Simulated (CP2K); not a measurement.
# Core excitations of silacyclobutane, part 2 of 2

Aim: the absorption lines of gas-phase silacyclobutane (C K edge), atom by atom, and how they depend on functional, basis and the core-level correction.

CP2K 2026.2; core excitations of silacyclobutane by linear-response TDDFT with core-valence separation.

So far. Step 2 (Relaxing the start structure): The optimisation converged. Bond lengths (Å): C1–C2 1.567, C1–C4 1.566, C2–Si3 1.890, Si3–C4 1.891, C–H 1.096 to 1.100, Si–H 1.495. Step 4 (GW2X correction, C K edge): Against PBEh(45%) in aug-pc-1, the leading lines move by +5.53 eV (C1, to 289.30) and +5.33 eV (C2, to 288.31).

## (5) Another functional, C K edge

Level of this step: core excitations by linear-response TDDFT with core-valence separation, all-electron GAPW, PBEh(60%) (CP2K).

Changed: functional from PBEh(45%) to PBEh(60%).

Contents of run.inp:

```
&GLOBAL
  PROJECT mol
  RUN_TYPE ENERGY
  PRINT_LEVEL LOW
  PREFERRED_DIAG_LIBRARY SCALAPACK
&END GLOBAL
&FORCE_EVAL
  &DFT
    BASIS_SET_FILE_NAME EMSL_BASIS_SETS
    POTENTIAL_FILE_NAME POTENTIAL
    AUTO_BASIS RI_XAS MEDIUM
    CHARGE 0
    &MGRID
      CUTOFF 300
      REL_CUTOFF 50
      NGRIDS 5
    &END MGRID
    &QS
      METHOD GAPW
    &END QS
    &POISSON
      PERIODIC NONE
      PSOLVER WAVELET
    &END POISSON
    &SCF
      SCF_GUESS ATOMIC
      EPS_SCF 1.0E-07
      MAX_SCF 60
    &END SCF
    &XC
      &XC_FUNCTIONAL
        &HYB_GGA_XC_PBEH
          _BETA 0.60
        &END HYB_GGA_XC_PBEH
      &END XC_FUNCTIONAL
      &HF
        FRACTION 0.6
        &MEMORY
          MAX_MEMORY 3600
        &END MEMORY
      &END HF
    &END XC
    &XAS_TDP
      &DONOR_STATES
        DEFINE_EXCITED BY_INDEX
        ATOM_LIST 1 2
        STATE_TYPES 1s 1s
        N_SEARCH 8
        LOCALIZE
      &END DONOR_STATES
      TAMM_DANCOFF T
      N_EXCITED 30
      GRID C 150 200
      &KERNEL
        RI_REGION 3
        &XC_FUNCTIONAL
          &HYB_GGA_XC_PBEH
            _BETA 0.60
          &END HYB_GGA_XC_PBEH
        &END XC_FUNCTIONAL
        &EXACT_EXCHANGE
          FRACTION 0.6
        &END EXACT_EXCHANGE
      &END KERNEL
    &END XAS_TDP
    &LOCALIZE
    &END LOCALIZE
  &END DFT
  &SUBSYS
    &CELL
      ABC 12 12 12
      PERIODIC NONE
    &END CELL
    &TOPOLOGY
      &CENTER_COORDINATES
      &END CENTER_COORDINATES
    &END TOPOLOGY
    &COORD
      C     0.668959    0.222383    0.825504
      C     0.859634   -0.797118   -0.348889
      Si   -0.946986   -0.447933   -0.781874
      C    -0.544715    1.055973    0.291118
      H     1.562697    0.817532    1.063350
      H     0.380382   -0.312495    1.741529
      H     1.541369   -0.395443   -1.112000
      H     1.201625   -1.800299   -0.071629
      H    -1.899158   -1.396732   -0.126742
      H    -1.374135   -0.280691   -2.206436
      H    -0.202363    1.904758   -0.317793
      H    -1.247309    1.430067    1.043863
    &END COORD
    &KIND C
      BASIS_SET aug-pc-1
      POTENTIAL ALL
    &END KIND
    &KIND Si
      BASIS_SET aug-pc-1
      POTENTIAL ALL
    &END KIND
    &KIND H
      BASIS_SET aug-pc-1
      POTENTIAL ALL
    &END KIND
  &END SUBSYS
&END FORCE_EVAL
```

On the command line:

```sh
$ OMP_NUM_THREADS=2 cp2k.psmp -i run.inp -o run.out
```

Numbers of over 12 decimals in the logs are rounded to 6 here.

The log of the run:

```text
 [... SCF ...]
 Total energy:                                              -408.392480
 [...]
  # Start of calculations for donor state of type 1s for atom   1 of kind C
    The following localized MO(s) have been associated with the donor state(s)
    based on the overlap with the components of a minimal STO basis:
                                             Spin   MO index     overlap(sum)
                                                1          2          0.99513
[...]
Mulliken population analysis retricted to the associated MO(s) yields:
                                                  Spin  MO index     charge
                                                     1         4      0.996
    Calculations done:
    First singlet XAS excitation energy (eV):                287.628323
  !===========================================================================!
  !     End of TDDFPT driven X-rays absorption spectroscopy calculations      !
  !===========================================================================!
 ENERGY| Total FORCE_EVAL ( QS ) energy [hartree]           -408.392480
```

It took 61 s on 2 threads of Arm Neoverse V1, shared host; peak memory 1.6 GiB.

Against PBEh(45%) in aug-pc-1, the leading lines move by +4.75 eV (C1, to 288.52) and +4.65 eV (C2, to 287.63); the strength of C1's goes from 0.0067 to 0.0121.

## (6) Another basis, C K edge

Changed: basis from aug-pc-1 to pc-1.

Contents of run.inp:

```
&GLOBAL
  PROJECT mol
  RUN_TYPE ENERGY
  PRINT_LEVEL LOW
  PREFERRED_DIAG_LIBRARY SCALAPACK
&END GLOBAL
&FORCE_EVAL
  &DFT
    BASIS_SET_FILE_NAME EMSL_BASIS_SETS
    POTENTIAL_FILE_NAME POTENTIAL
    AUTO_BASIS RI_XAS MEDIUM
    CHARGE 0
    &MGRID
      CUTOFF 300
      REL_CUTOFF 50
      NGRIDS 5
    &END MGRID
    &QS
      METHOD GAPW
    &END QS
    &POISSON
      PERIODIC NONE
      PSOLVER WAVELET
    &END POISSON
    &SCF
      SCF_GUESS ATOMIC
      EPS_SCF 1.0E-07
      MAX_SCF 60
    &END SCF
    &XC
      &XC_FUNCTIONAL
        &HYB_GGA_XC_PBEH
          _BETA 0.45
        &END HYB_GGA_XC_PBEH
      &END XC_FUNCTIONAL
      &HF
        FRACTION 0.45
        &MEMORY
          MAX_MEMORY 3600
        &END MEMORY
      &END HF
    &END XC
    &XAS_TDP
      &DONOR_STATES
        DEFINE_EXCITED BY_INDEX
        ATOM_LIST 1 2
        STATE_TYPES 1s 1s
        N_SEARCH 8
        LOCALIZE
      &END DONOR_STATES
      TAMM_DANCOFF T
      N_EXCITED 30
      GRID C 150 200
      &KERNEL
        RI_REGION 3
        &XC_FUNCTIONAL
          &HYB_GGA_XC_PBEH
            _BETA 0.45
          &END HYB_GGA_XC_PBEH
        &END XC_FUNCTIONAL
        &EXACT_EXCHANGE
          FRACTION 0.45
        &END EXACT_EXCHANGE
      &END KERNEL
    &END XAS_TDP
    &LOCALIZE
    &END LOCALIZE
  &END DFT
  &SUBSYS
    &CELL
      ABC 12 12 12
      PERIODIC NONE
    &END CELL
    &TOPOLOGY
      &CENTER_COORDINATES
      &END CENTER_COORDINATES
    &END TOPOLOGY
    &COORD
      C     0.668959    0.222383    0.825504
      C     0.859634   -0.797118   -0.348889
      Si   -0.946986   -0.447933   -0.781874
      C    -0.544715    1.055973    0.291118
      H     1.562697    0.817532    1.063350
      H     0.380382   -0.312495    1.741529
      H     1.541369   -0.395443   -1.112000
      H     1.201625   -1.800299   -0.071629
      H    -1.899158   -1.396732   -0.126742
      H    -1.374135   -0.280691   -2.206436
      H    -0.202363    1.904758   -0.317793
      H    -1.247309    1.430067    1.043863
    &END COORD
    &KIND C
      BASIS_SET pc-1
      POTENTIAL ALL
    &END KIND
    &KIND Si
      BASIS_SET pc-1
      POTENTIAL ALL
    &END KIND
    &KIND H
      BASIS_SET pc-1
      POTENTIAL ALL
    &END KIND
  &END SUBSYS
&END FORCE_EVAL
```

The log of the run:

```text
 [... SCF ...]
 Total energy:                                              -408.349643
 [...]
  # Start of calculations for donor state of type 1s for atom   1 of kind C
    The following localized MO(s) have been associated with the donor state(s)
    based on the overlap with the components of a minimal STO basis:
                                             Spin   MO index     overlap(sum)
                                                1          2          0.99831
[...]
Mulliken population analysis retricted to the associated MO(s) yields:
                                                  Spin  MO index     charge
                                                     1         4      0.999
    Calculations done:
    First singlet XAS excitation energy (eV):                283.119190
  !===========================================================================!
  !     End of TDDFPT driven X-rays absorption spectroscopy calculations      !
  !===========================================================================!
 ENERGY| Total FORCE_EVAL ( QS ) energy [hartree]           -408.349643
```

Run time: 38 s. Hardware: 2 threads; peak memory 1.1 GiB; 60 s of CPU time.

Against PBEh(45%) in aug-pc-1, the leading lines move by +0.48 eV (C1, to 284.25) and +0.14 eV (C2, to 283.12); the strength of C1's goes from 0.0067 to 0.0150. The next line of C1 over the strength cut lies 0.14 eV higher, against 0.26.

```tsv
atom	energy (eV)	states	strength, one atom
C1 (bonded to 2 C and 2 H)	284.25	1	0.0150
	284.39	1	0.0091
	284.58	1	0.0242
	285.79	1	0.0179
C2 (bonded to C, Si and 2 H), 2 alike	283.12	1	0.0180
	283.86	1	0.0155
	284.02	1	0.0138
	284.65	1	0.0205
```

## (7) Full TDDFT, C K edge

Changed: the Tamm–Dancoff approximation dropped. The orbitals of the earlier run with this functional and basis are copied in, so most of the SCF is skipped.

Contents of run.inp:

```
&GLOBAL
  PROJECT mol
  RUN_TYPE ENERGY
  PRINT_LEVEL LOW
  PREFERRED_DIAG_LIBRARY SCALAPACK
&END GLOBAL
&FORCE_EVAL
  &DFT
    BASIS_SET_FILE_NAME EMSL_BASIS_SETS
    POTENTIAL_FILE_NAME POTENTIAL
    AUTO_BASIS RI_XAS MEDIUM
    CHARGE 0
    &MGRID
      CUTOFF 300
      REL_CUTOFF 50
      NGRIDS 5
    &END MGRID
    &QS
      METHOD GAPW
    &END QS
    &POISSON
      PERIODIC NONE
      PSOLVER WAVELET
    &END POISSON
    &SCF
      SCF_GUESS RESTART
      EPS_SCF 1.0E-07
      MAX_SCF 60
    &END SCF
    &XC
      &XC_FUNCTIONAL
        &HYB_GGA_XC_PBEH
          _BETA 0.45
        &END HYB_GGA_XC_PBEH
      &END XC_FUNCTIONAL
      &HF
        FRACTION 0.45
        &MEMORY
          MAX_MEMORY 3600
        &END MEMORY
      &END HF
    &END XC
    &XAS_TDP
      &DONOR_STATES
        DEFINE_EXCITED BY_INDEX
        ATOM_LIST 1 2
        STATE_TYPES 1s 1s
        N_SEARCH 8
        LOCALIZE
      &END DONOR_STATES
      TAMM_DANCOFF F
      N_EXCITED 30
      GRID C 150 200
      &KERNEL
        RI_REGION 3
        &XC_FUNCTIONAL
          &HYB_GGA_XC_PBEH
            _BETA 0.45
          &END HYB_GGA_XC_PBEH
        &END XC_FUNCTIONAL
        &EXACT_EXCHANGE
          FRACTION 0.45
        &END EXACT_EXCHANGE
      &END KERNEL
    &END XAS_TDP
    &LOCALIZE
    &END LOCALIZE
  &END DFT
  &SUBSYS
    &CELL
      ABC 12 12 12
      PERIODIC NONE
    &END CELL
    &TOPOLOGY
      &CENTER_COORDINATES
      &END CENTER_COORDINATES
    &END TOPOLOGY
    &COORD
      C     0.668959    0.222383    0.825504
      C     0.859634   -0.797118   -0.348889
      Si   -0.946986   -0.447933   -0.781874
      C    -0.544715    1.055973    0.291118
      H     1.562697    0.817532    1.063350
      H     0.380382   -0.312495    1.741529
      H     1.541369   -0.395443   -1.112000
      H     1.201625   -1.800299   -0.071629
      H    -1.899158   -1.396732   -0.126742
      H    -1.374135   -0.280691   -2.206436
      H    -0.202363    1.904758   -0.317793
      H    -1.247309    1.430067    1.043863
    &END COORD
    &KIND C
      BASIS_SET aug-pc-1
      POTENTIAL ALL
    &END KIND
    &KIND Si
      BASIS_SET aug-pc-1
      POTENTIAL ALL
    &END KIND
    &KIND H
      BASIS_SET aug-pc-1
      POTENTIAL ALL
    &END KIND
  &END SUBSYS
&END FORCE_EVAL
```

The log of the run:

```text
 [... SCF ...]
 Total energy:                                              -408.357970
 [...]
  # Start of calculations for donor state of type 1s for atom   1 of kind C
    The following localized MO(s) have been associated with the donor state(s)
    based on the overlap with the components of a minimal STO basis:
                                             Spin   MO index     overlap(sum)
                                                1          2          0.99449
[...]
Mulliken population analysis retricted to the associated MO(s) yields:
                                                  Spin  MO index     charge
                                                     1         4      0.996
    Calculations done:
    First singlet XAS excitation energy (eV):                282.974457
  !===========================================================================!
  !     End of TDDFPT driven X-rays absorption spectroscopy calculations      !
  !===========================================================================!
 ENERGY| Total FORCE_EVAL ( QS ) energy [hartree]           -408.357970
```

The job ended after 26 s (2 threads; peak memory 1.6 GiB).

Against PBEh(45%) in aug-pc-1, the leading lines move by 0.00 eV (C1, to 283.77) and -0.01 eV (C2, to 282.97).

## (8) The C K edge level by level

```tsv
level	exact exchange (%)	C1 (eV)	C2 (eV)
PBEh(45%)	45	283.77	282.98
PBEh(60%)	60	288.52	287.63
PBEh(45%) + GW2X	45	289.30	288.31
```

Leading lines.

## (9) Results

| Quantity | Value |
| --- | --- |
| C 1s ionisation energy, PBEh(45%) + GW2X | C1 291.33 and C2 290.51 eV |
| C K edge, leading lines, PBEh(45%) + GW2X | C1 289.30 eV and C2 288.31 eV |

In words: At the C K edge the leading line of C1 moves from 283.8 eV (PBEh(45%)) to 288.5 eV (PBEh(60%)); with GW2X it lies at 289.3 eV (PBEh(45%)). At PBEh(45%) + GW2X the leading lines run from C2 (bonded to C, Si and 2 H) to C1 (bonded to 2 C and 2 H) over 0.99 eV. Lines are vertical, at one geometry, with no vibrational structure. GW2X ionisation energies and lines can be off by 1 to 2 eV either way, and a good line position may hide errors that cancel. These values hold no scalar relativity, about 0.1 eV for C 1s. Rydberg lines, and the discretised continuum above threshold, depend on the basis and the box.

[Banner, clock and machine lines of the logs are left out without a mark of their own.]

[Logs are printed without paths, hosts, clocks, repeated set-up lines and the standing remarks that a program may print on its own settings, such as how far it seeks lower states.]

[Hosts, paths, dates, database ids (printed as entryN), source tags and the programs' standing remarks are cut or masked in the printed files.]
